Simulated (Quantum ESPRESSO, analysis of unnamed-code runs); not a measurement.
**Vibrations at V_B-H1 in BP (F-43m) from displaced atoms (Quantum ESPRESSO)**

The cell holds 64 atoms: 31 B, 32 P and 1 H. Its edges and angles: a = 9.093 Å, b = 9.093 Å, c = 9.093 Å, α = 90.0°, β = 90.0°, γ = 90.0°. It derives from BP. Nearest the centre at fractional (0.500, 0.500, 0.500): H64 at 0.67 Å, P53 at 2.02 Å, P46 at 2.02 Å, P31 at 2.03 Å, P8 at 2.08 Å, B57 at 3.23 Å, B58 at 3.23 Å, B59 at 3.23 Å. The cell carries charge −2.

| Quantity | Value |
| --- | --- |
| method | Quantum ESPRESSO plane-wave DFT, PBE, GBRV 1.5 PBE potentials; relaxation of all atoms of a defect supercell at fixed charge in a uniform background (and 2 further levels or steps) |
| program | Quantum ESPRESSO 7.5 and analysis of the unnamed code runs 0.2.0 |
| settings of one run | cutoff 612.256 eV, 136 bands, valence H: 1.0, B: 3.0, P: 5.0 e, potential kinds H: us, B: us, P: us |
| cost | 31 runs, 24 min in all on 4 MPI ranks of Arm Neoverse V1, shared host (the runs of this entry) |
| notes | The cell carries charge −2 in a uniform background. Limits: harmonic modes at zero temperature, one cell at the zone centre, and PBE’s own bond lengths, which move frequencies by a few per cent; hydrogen in a bridge or a short hydrogen bond is strongly anharmonic, and modes on the outer displaced atoms depend on the cut. |
| atoms displaced | 5 |
| highest modes | 2262, 518, 496, 418 cm⁻¹ |
| highest mode lies on | H64, share 0.97 |

The highest mode lies at 2262 cm⁻¹, with a share of 0.97 on H64. In the relaxed cell the nearest neighbours of H64 are P8 at 1.41 Å, P53 at 2.31 Å and P46 at 2.33 Å.

[Hosts, paths, dates, database ids (printed as entryN), source tags and the programs' standing remarks are cut or masked in the printed files.]
